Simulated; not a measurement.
# Quasiparticle gap of SnSe2 (1T monolayer), part 2 of 2

Aim: the quasiparticle gap of SnSe2 (1T monolayer), starting from PBE.

PBE, then G0W0 on it, plane waves, PAW. Known limits of the many-body steps: not at the basis limit; coarse mesh for a sheet; no spin-orbit coupling.

So far. Step 3 (The PBE band structure): The gap is indirect, with the least direct gap 0.34 eV higher.

**4. The quasiparticle correction**

G0W0 replaces the xc potential by the self-energy, built once from these orbitals. Only a window of levels is corrected, while the sums run over the empty bands that the input names. This step takes PAW set soft_1 files.

This step: G0W0 on PBE, plane waves, PAW; PAW set soft_1.

The input, input.yaml:

```yaml
crystal:
  lattice:
    - [3.8291208145, 0.0, 0.0]
    - [-1.9145604073, 3.3161158995, 0.0]
    - [0.0, 0.0, 29.6]
  atoms:
    - { symbol: Sn, position: [0.0, 0.0, 0.5] }
    - { symbol: Se, position: [0.3333333333, 0.6666666667, 0.5539893705] }
    - { symbol: Se, position: [0.6666666667, 0.3333333333, 0.4460106295] }
  periodic: [true, true, false]
kpoints:
  mp_grid: { grid: [6, 6, 1] }
hamiltonian:
  xc: pbe
  pseudopotentials: { kind: paw, paw: { folder: soft_1 } }
scf:
  occupations: { method: fixed }
  convergence: { dr2_threshold: 1.0e-10 }
gw:
  n_empty_bands: 499
  ecut_chi: 70.0
  qp_bands: [v2, c2]
  qp_kpoints: band_edges
  screening: { model: contour_deformation }
```

Launch:

```bash
$ dft run input.yaml --threads 3 --pin off --max-ram 92160MiB --backend cuda --events-out ev --progress --plain --runs-dir out --devices 1 --max-vram 13GiB
```

Numbers of over 12 decimals in the logs are rounded to 6 here.

The program printed:

```text
GPUs: using 1 of 1 available (devices: 1).
[...]
GPU FFT provider: cuFFT
GPU libraries: cuBLAS 13.8.2, cuFFT 12.4.0, cuSOLVER 12.3.4
Crystal: 3 atoms, lattice volume = 375.855 Å³
Basis set: ecut = 420 eV, 7323 PW (Γ)
Bands: 28, of which v1, the nominal top of the filled ones, is band 23 counted from 1 (22 counted from 0)
Symmetry: 12 space group operations
[...]
k-points: 7 of 36
[...]
GPU buffer pool allocated for 145800 grid points (all kernels)
[...]
SCF iter  10: F=-16963.464108 eV  HF=-16963.464108 eV  |F-HF|=4.37e-11  |Δ(HF+E_count)|=  1.53e-10  Δρ=6.68e-8  dr2=1.38e-11  ethr=1.00e-12  ⟨swp⟩=21.1  Hψ=1261  notcnv=0
SCF 1 converged in 10 iterations: F = -16963.464108 eV  dr2 = 1.38e-11
[...]
the band table was solved once the SCF had ended and its energy, with any forces and stress, was formed, with the checks that follow a solve (1190 applications of the Hamiltonian). They found nothing against the state; the energy, forces and stress were not computed again (output.eigenvalues in the input reference)
[...]
G₀W₀ screening: q 1/7
[... further progress lines ...]
SCF converged after 10 iterations
Free energy (F): -16963.464108 eV
[...]
Internal energy: -16963.464108 eV  (E = F + TS)
E sigma→0 (E₀):  -16963.464108 eV
Fermi energy:    -5.980859 eV
[...]
--- Band table (eV; the first three rows and the last of 7) ---
  k-point 0: bands = [... 19 lower, -6.4301, -6.4301, -6.0430, -6.0430, -4.3816, -2.8575, -1.3478, -1.3478, ... 1 higher]
  k-point 1: bands = [... 19 lower, -7.2254, -7.0877, -6.9372, -5.9809, -3.7341, -2.1118, -1.0358 (-1.0358°), -0.8102, ... 1 higher]
  k-point 2: bands = [... 19 lower, -8.2313, -7.8639, -6.7285, -6.1902, -4.6768, -1.7998, -0.5925, -0.2721, ... 1 higher]
  k-point 6: bands = [... 19 lower, -9.6012, -9.2336, -6.8415, -6.8415, -4.1754, -0.7480, -0.7480, 0.6121, ... 1 higher]
  ° read free of the cell's end (the report's vacuum.weakly_bound_levels)
--- G₀W₀: contour deformation, 7 samples at zero and on the imaginary axis and 3 off it, 36 q-points, 499 empty bands' worth ---
  eigenvalues of the whole cell's RPA ε∞ on this k-mesh (on a slab, of 1 + 4πα/V) = 1.1718, 3.2866, 3.2866; static W/v taken at q = 0 is 0.509884
  gw.qp_kpoints: band_edges: 6 of 7 stored k-points solved, in 1 pass; an edge of the gap read off the rows below is read off those points alone
    valence top: of the k-points left out ik 5 came nearest to being solved in a further pass, in band 23 (counted from 1, as in the quasiparticle table): it holds the edge there only if its correction is more favourable than any solved in that band by at least 0.542 eV; those differ by 0.099 eV
    conduction bottom: of the k-points left out ik 5 came nearest to being solved in a further pass, in band 24 (counted from 1, as in the quasiparticle table): it holds the edge there only if its correction is more favourable than any solved in that band by at least 0.877 eV; those differ by 0.124 eV
    ik  band        ε_KS         Σx   Σc(E_QP)       V_xc       Z   E_QP_lin       E_QP  E_QP is
     0    22     -6.0430   -17.4890     1.5516   -15.4998  0.7127    -6.4881    -6.4805  root
     0    23     -6.0430   -17.4890     1.5516   -15.4998  0.7127    -6.4881    -6.4805  root
     0    24     -4.3816   -11.1425    -2.7295   -14.4212  0.7563    -3.8221    -3.8324  root
     0    25     -2.8575    -8.1766    -3.6176   -12.2917  0.7633    -2.3521    -2.3600  root
     1    22     -6.9372   -16.4303     2.1042   -13.7623  0.6942    -7.5207    -7.5010  root
     1    23     -5.9809   -17.4697     1.5646   -15.4580  0.7142    -6.4354    -6.4279  root
     1    24     -3.7341   -11.8178    -3.0167   -15.4334  0.7285    -3.1209    -3.1353  root
     1    25     -2.1118    -7.7629    -3.6074   -11.8602  0.7675    -1.6127    -1.6219  root
     2    22     -6.7285   -16.8928     2.0695   -14.2661  0.6985    -7.3038    -7.2857  root
     2    23     -6.1902   -17.3707     1.6695   -15.2317  0.7094    -6.6689    -6.6596  root
     2    24     -4.6768   -10.7045    -2.8526   -14.0760  0.7403    -4.1497    -4.1580  root
     2    25     -1.7998    -7.8911    -3.6761   -12.0715  0.7574    -1.2898    -1.2956  root
     3    22     -6.7162   -16.8703     2.0057   -14.3167  0.6972    -7.2777    -7.2641  root
     3    23     -6.3127   -17.3413     1.7300   -15.1349  0.7056    -6.8006    -6.7890  root
     3    24     -5.1950   -10.7103    -2.6225   -13.8122  0.7422    -4.7097    -4.7156  root
     3    25     -1.8866    -7.7572    -3.6958   -11.9378  0.7648    -1.3921    -1.4017  root
     4    22     -6.9045   -16.4799     1.8402   -14.1468  0.6906    -7.4098    -7.3973  root
     4    23     -6.4743   -16.9590     1.9048   -14.5175  0.7063    -7.0240    -7.0110  root
     4    24     -3.7951   -11.8600    -3.0702   -15.5334  0.7224    -3.1744    -3.1920  root
     4    25     -1.2842    -7.8064    -3.8925   -12.2273  0.7554    -0.7449    -0.7558  root
     6    22     -6.8415   -16.8288     2.0428   -14.2513  0.6925    -7.3918    -7.3763  root
     6    23     -6.8415   -16.8288     2.0428   -14.2513  0.6925    -7.3918    -7.3763  root
     6    24     -4.1754   -11.0837    -2.9958   -14.6533  0.7280    -3.5891    -3.6015  root
     6    25     -0.7480    -7.8996    -3.9316   -12.3685  0.7437    -0.1943    -0.2106  root
```

The job ended after 54 s (1 × NVIDIA H100 80GB HBM3 (shared by 6 runs) with 3 threads of AMD EPYC 7R13 (Zen 3), shared host; peak memory 2 GiB; 81 s of CPU time).

Numbers from this step:

```
bands summed                                 : 522
plane waves in the screening matrix          : 527
q-points in the mesh                         : 36
G0W0 gap on the mesh                         : 1.712 eV
k of the valence top                         : 0, 0.1667, 0
k of the conduction bottom                   : 0, -0.5, 0
starting gap on the mesh                     : 0.7858 eV
Z at the valence top                         : 0.7142
Z at the conduction bottom                   : 0.7422
least direct G0W0 gap on the computed points : 2.073 eV
```

The gap on the mesh goes from 0.79 eV to 1.71 eV, a correction of +0.93 eV. Between the two edge states, bare exchange in place of the xc potential would open the gap by 5.11 eV, and correlation takes back 4.19 eV.

Limits: finite bands, cutoff and mesh; coarse mesh for a sheet; no spin-orbit coupling. v1 is the top filled band, c1 the lowest empty one. The levels before and after the correction (eV, zero at the valence-band top of each column):

```tsv
	conduction bottom	valence top
Kohn-Sham	0.79	0.00
G0W0	1.71	0.00
```

```tsv
	level	occupation	energy (eV)
Kohn-Sham	(0 0.167 0) v2	2	-0.956
Kohn-Sham	(0 0.167 0) v1	2	0.000
Kohn-Sham	(0 0.167 0) c1	0	2.247
Kohn-Sham	(0 0.167 0) c2	0	3.869
Kohn-Sham	(0 -0.5 0) v2	2	-0.735
Kohn-Sham	(0 -0.5 0) v1	2	-0.332
Kohn-Sham	(0 -0.5 0) c1	0	0.786
Kohn-Sham	(0 -0.5 0) c2	0	4.094
G0W0	(0 0.167 0) v2	2	-1.073
G0W0	(0 0.167 0) v1	2	0.000
G0W0	(0 0.167 0) c1	0	3.293
G0W0	(0 0.167 0) c2	0	4.806
G0W0	(0 -0.5 0) v2	2	-0.836
G0W0	(0 -0.5 0) v1	2	-0.361
G0W0	(0 -0.5 0) c1	0	1.712
G0W0	(0 -0.5 0) c2	0	5.026
```

How the two edges are built up, in eV (the quasiparticle level is the starting level plus Σx plus Σc less Vxc):

```tsv
run	edge	start	Σx	Σc	Vxc	Z	QP
G0W0	valence top	-5.98	-17.47	1.56	-15.46	0.71	-6.43
G0W0	conduction bottom	-5.20	-10.71	-2.62	-13.81	0.74	-4.72
```

The mesh misses an edge: the PBE gap is 0.79 eV on it and 0.77 eV over path and its own mesh together. Taking the shift of +0.93 eV as rigid gives 1.70 eV for the zone.

**5. Spin-orbit coupling**

Spin-orbit coupling can split or shift the edges; a non-collinear run measures by how much.

This step: DFT, PBE with spin-orbit coupling, plane waves, PAW; PAW set soft_1.

The input, input.yaml:

```yaml
crystal:
  lattice:
    - [3.8291208145, 0.0, 0.0]
    - [-1.9145604073, 3.3161158995, 0.0]
    - [0.0, 0.0, 29.6]
  atoms:
    - { symbol: Sn, position: [0.0, 0.0, 0.5] }
    - { symbol: Se, position: [0.3333333333, 0.6666666667, 0.5539893705] }
    - { symbol: Se, position: [0.6666666667, 0.3333333333, 0.4460106295] }
  periodic: [true, true, false]
kpoints:
  mp_grid: { grid: [6, 6, 1] }
  band_path:
    path:
      - [0.0, 0.0, 0.0]
      - [0.5, 0.0, 0.0]
      - [0.3333333333, 0.3333333333, 0.0]
      - [0.1, 0.0, 0.0]
    npoints: 1
hamiltonian:
  xc: pbe
  pseudopotentials: { kind: paw_fr, paw: { folder: soft_1 } }
scf:
  occupations: { method: fermi_dirac, width: 0.02 }
  n_extra_bands: 10
magnetization:
  noncollinear: true
  spin_orbit: true
output:
  eigenvalues: true
  forces: true
  stress: true
```

The program printed:

```text
[...]
GPUs: using 1 of 1 available (devices: 1).
[...]
non-collinear run that drives no moment, with spin-orbit: no starting moment large enough to seed its density (crystal.atoms[].spin), no starting occupations that ask for one, no magnetisation constraint and no magnetic field, so the semilocal B_xc is pinned to zero
[...]
GPU FFT provider: cuFFT
GPU libraries: cuBLAS 13.8.2, cuFFT 12.4.0, cuSOLVER 12.3.4
Crystal: 3 atoms, lattice volume = 375.855 Å³
Basis set: ecut = 420 eV, 7323 PW (Γ), exchange–correlation on 54×54×400 points (8 copies of the dense FFT grid, shifted against one another)
Bands: 56, of which v1, the nominal top of the filled ones, is band 46 counted from 1 (45 counted from 0)
Symmetry: 12 space group operations + 12 with time reversal
[...]
k-points: 7 of 36
Projection manifold: j_resolved (fully-relativistic pseudo-atomic orbitals)
[...]
GPU buffer pool allocated for 145800 grid points (all kernels)
[...]
SCF iter   1: F=—  HF=-16966.212795 eV  |F-HF|=—  |Δ(HF+E_count)|=         —  Δρ=1.36e-2  dr2=1.03e0  dr2_m=0.00e0 (ungated)  ethr=2.27e-3  |M|=0.00e0 ∫|m|=0.00e0 μB  |m|>n=0.0e0 m-floor=0.0e0 τ_xc=0.0e0  β_m=0.30  ⟨swp⟩=1.4  Hψ=1534  notcnv=0
[...]
spin=Noncollinear: Resta preconditioning applied to the charge; magnetization (m_x, m_y, m_z) channels mix plain (no charge-response kernel on spin).
SCF iter   2: F=—  HF=-16965.979708 eV  |F-HF|=—  |Δ(HF+E_count)|=   2.33e-1  Δρ=8.32e-3  dr2=2.77e-1  dr2_m=0.00e0 (ungated)  ethr=2.25e-3  |M|=0.00e0 ∫|m|=0.00e0 μB  |m|>n=0.0e0 m-floor=0.0e0 τ_xc=0.0e0  β_m=0.44  ⟨swp⟩=3.1  Hψ=274  notcnv=0
[...]
SCF iter   8: F=-16965.937111 eV  HF=-16965.937111 eV  |F-HF|=3.18e-9  |Δ(HF+E_count)|=   4.47e-7  Δρ=2.14e-6  dr2=2.24e-8  dr2_m=0.00e0 (ungated)  ethr=2.17e-10  |M|=0.00e0 ∫|m|=0.00e0 μB  |m|>n=0.0e0 m-floor=0.0e0 τ_xc=0.0e0  ⟨swp⟩=19.4  Hψ=1255  notcnv=0
SCF 1 converged in 8 iterations: F = -16965.937111 eV  dr2 = 2.24e-8
[...]
concurrent solve slots: 2 of 3 are kept, ahead of what memory takes: no pass of the eigensolver takes more rounds on 2
[...]
SCF converged after 8 iterations
Magnetization: |M| = 0.0000 μB,  M = (+0.0000, +0.0000, +0.0000) μB
Absolute magnetization: 0.0000 μB (∫|m|)
  site 0: m = (+0.0000, +0.0000, +0.0000) μB, |m| = 0.0000 μB  (R = 1.13 Å)
  site 1: m = (+0.0000, +0.0000, +0.0000) μB, |m| = 0.0000 μB  (R = 1.13 Å)
  site 2: m = (+0.0000, +0.0000, +0.0000) μB, |m| = 0.0000 μB  (R = 1.13 Å)
Free energy (F): -16965.937111 eV
[...]
Internal energy: -16965.937111 eV  (E = F + TS)
E sigma→0 (E₀):  -16965.937111 eV
Fermi energy:    -5.550246 eV
[...]
--- Forces (eV/Å), atoms counted from 1 ---
  atom   1  Sn     0.00000000     0.00000000     0.00000000
  atom   2  Se    -0.00000000    -0.00000000     0.08572702
  atom   3  Se     0.00000000     0.00000000    -0.08572702
  max |Σ_I F_I| component: 1.16e-18 eV/Å
--- 2D stress c σ (N/m, compression-positive) ---
        1.010677       0.000000       0.000000
        0.000000       1.010677       0.000000
        0.000000       0.000000       0.000000
  P = ½ c Tr σ = 1.0107 N/m
--- Band table (eV; the first three rows and the last of 7) ---
  k-point 0: bands = [... 42 lower, -6.1878, -6.1878, -5.9064, -5.9064, -4.3650, -4.3650, -2.8976, -2.8976, ... 6 higher]
  k-point 1: bands = [... 42 lower, -6.9043, -6.9043, -5.9686, -5.9686, -3.7284, -3.7284, -2.1475, -2.1475, ... 6 higher]
  k-point 2: bands = [... 42 lower, -6.7518, -6.7518, -6.1680, -6.1680, -4.6658, -4.6658, -1.8191, -1.8191, ... 6 higher]
  k-point 6: bands = [... 42 lower, -6.8753, -6.8753, -6.8035, -6.8035, -4.1688, -4.1688, -0.8442, -0.8442, ... 6 higher]
  ° read free of the cell's end (the report's vacuum.weakly_bound_levels)
```

The job ended after 9 s (1 × NVIDIA H100 80GB HBM3 (shared by 6 runs) with 3 threads; peak memory 1.1 GiB; 11 s of CPU time).

This step gave:

| Property | Result |
| --- | --- |
| gap | 0.7295 eV |
| valence top at | Γ |
| conduction bottom at | M |
| least direct gap | 1.104 eV |
| cell height | 29.60 Å |
| thickness between outer atoms | 3.196 Å |
| ionisation potential (top face) | 5.906 eV |
| electron affinity (top face) | 5.177 eV |

The gap stands −0.05 eV against PBE.

With spin-orbit coupling the PBE gap goes from 0.775 eV to 0.730 eV, a change of −0.045 eV, read at the same corners and edge points and on the mesh. Added to the G0W0 gap, 1.701 eV (1.712 eV on the mesh, less 0.011 eV for edges off it), it gives 1.656 eV.

**6. Summary of results**

```
PBE gap                              : 0.77 eV, indirect
G0W0 gap on the mesh                 : 1.71 eV, from k = (0.000, 0.167, 0.000) to k = (0.000, -0.500, 0.000)
G0W0 gap over the zone (rigid shift) : 1.70 eV
with the spin-orbit change           : 1.66 eV
GW settings                          : 6×6×1 mesh, 499 empty bands, screening to 70 eV, PAW set soft_1 files
known limits                         : not at the basis limit; coarse mesh for a sheet
```

In words: The correction moves the gap on the mesh from 0.79 eV to 1.71 eV (+0.93 eV): the valence edge shifts by −0.45 eV and the conduction edge by +0.48 eV on the run's own scale; in a sheet such absolute shifts are far from their band limit. Z is 0.71 and 0.74 at the edges, as usual for well-defined quasiparticles. The GW step took 54 s, about 3.4 times the 16 s of the PBE step. The run is at finite bands, cutoff and mesh; with a second rung (222 bands and 38 eV gave 1.69 eV, 522 bands and 70 eV 1.71 eV), a line in one over the bands estimates the limit at 1.73 eV on this mesh. The mesh in the plane is coarse for a sheet; gap and any exciton binding can still move on denser ones.

[Paths, hosts, dates, memory and timing lines, banners, echoed tables and standing remarks are left out of the program output.]

[Logs are printed without paths, hosts, clocks, repeated set-up lines and the standing remarks that a program may print on its own settings, such as how far it seeks lower states.]

[Runs of the session that timed out or met a known fault of the program may be left out.]

[Cells called generated may have been cut or substituted from an entry of the Crystallography Open Database or the Materials Project.]

[Hosts, paths, dates, database ids (printed as entryN), source tags and the programs' standing remarks are cut or masked in the printed files.]
